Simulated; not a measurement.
## Y2CO2 monolayer: vibrational entropy S against temperature, fitted and tested on a withheld row

System: Y2CO2 monolayer, 1 C, 2 Y and 2 O in the cell. Cell as run: a = 3.492, b = 3.492, c = 33.705 Å, angles 90.0, 90.0, 120.0°, 5 atoms. From the study “Y2CO2 monolayer: phonons and vibrational spectra”.

Method: DFT PBEsol, scalar-relativistic, plane waves, PAW. Settings shared by all rows: cutoff 420 eV, 12×12×1 k-mesh, 6×6×1 q-mesh, Methfessel-Paxton occupations, smearing width 0.15 eV. Values taken over the cell's volume include its vacuum. The program's warnings: symmetry narrowed by fft grid. In a sheet or slab the interpolated bending branch near Γ is rough, since the rotational sum rule isn't imposed. The starting cell was built on a prototype and not taken from a measurement. These are harmonic frequencies at zero temperature: anharmonic shifts, linewidths and thermal expansion are left out.

Harmonic thermodynamic functions per atom, from the density of states. Interpolated from a 6×6×1 q mesh.

Results; the value marked ? is withheld:

```tsv
temperature (K)	vibrational entropy S (J/mol-atom/K)
0	0.00
100	7.91
200	17.50
300	25.34
400	?
500	36.71
600	41.00
700	44.69
800	47.92
900	50.79
1000	53.36
```

**Question.** What vibrational entropy S should the row at temperature = 400 K hold? Fit a suitable law to the other rows.

**Law.** At high temperature the harmonic entropy is S = 3R [ln(T/θ₀) + 1] + b/T², with kθ₀ the geometric mean of ħω, so S − 3R ln T is a straight line in 1/T² (3R = 24.943 J/(mol K), T in K). Only rows from 300 K up are used. In symbols, S − 3R ln T = c0 + c1 (10⁴/T²), with vibrational entropy S in J/mol-atom/K.

**Fit.** Least squares on 7 rows: the means are 0.0338953 for 10⁴/T² and -118.451 for S − 3R ln T; the sums about the means are Sxx = 0.00758787 and Sxy = 0.150253. So c1 = Sxy/Sxx = 19.8018 and c0 = -118.451 − c1 × 0.0338953 = -119.122.

```tsv
temperature (K)	10⁴/T²	S − 3R ln T	computed	fit	computed − fit
300	0.11111	-116.9317	25.34	25.350	-0.010
500	0.04	-118.3035	36.71	36.684	0.026
600	0.027778	-118.5612	41.00	40.989	0.011
700	0.020408	-118.7162	44.69	44.688	0.002
800	0.015625	-118.8169	47.92	47.924	-0.004
900	0.012346	-118.8849	50.79	50.797	-0.007
1000	0.01	-118.9429	53.36	53.379	-0.019
```

The intercept is 3R (1 − ln θ₀), so θ₀ = exp(1 − c0/3R) = 322 K, or 224 cm⁻¹.

**Prediction.** At temperature = 400 K, 10⁴/T² = 0.0625, the fit gives S − 3R ln T = -117.8844, so the law predicts 31.563 J/mol-atom/K. The computed value is 31.60 J/mol-atom/K, 0.037 above the prediction (0.1 % of it). The row lies between fitted rows, so this is an interpolation.

Run time: 13 min on 8 threads of Arm Neoverse V2, shared host (DFPT phonons, PBEsol, Y2CO2, 5 atoms, k-mesh 12×12×1, cutoff 420 eV, q-mesh 6×6×1).

[Logs are printed without paths, hosts, clocks, repeated set-up lines and the standing remarks that a program may print on its own settings, such as how far it seeks lower states.]

[Hosts, paths, dates, database ids (printed as entryN), source tags and the programs' standing remarks are cut or masked in the printed files.]
